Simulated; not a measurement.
# Calculated records

```
! title: The perfect Nb wire along [100], 5 atoms a period
! method: DFT PBE, plane waves, PAW; relaxation of a wire's period; PAW set soft_1 (and 1 further level or step)
! program: unnamed code
! settings of one run: cutoff 420 eV, 1×1×25 k-mesh, Fermi-Dirac occupations, smearing width 0.05 eV, PAW set soft 1
! cost: 2 runs, 28 s in all on 4 threads of Arm Neoverse V1, shared host (the runs of this entry)
! notes: Values taken over the cell’s volume include its vacuum.
! cell length, PBE: 3.139 Å
! ballistic conductance by band crossings, a lower bound, PBE: 7 G₀
CELL_PARAMETERS angstrom
10.11000 0.00000 0.00000
0.00000 10.11000 0.00000
0.00000 0.00000 3.13939
ATOMIC_POSITIONS crystal
Nb 0.50000 0.50000 0.00000
Nb 0.35498 0.35498 0.50000
Nb 0.35498 0.64502 0.50000
Nb 0.64502 0.35498 0.50000
Nb 0.64502 0.64502 0.50000
```

[Logs are printed without paths, hosts, clocks, repeated set-up lines and the standing remarks that a program may print on its own settings, such as how far it seeks lower states.]

[Hosts, paths, dates, database ids (printed as entryN), source tags and the programs' standing remarks are cut or masked in the printed files.]
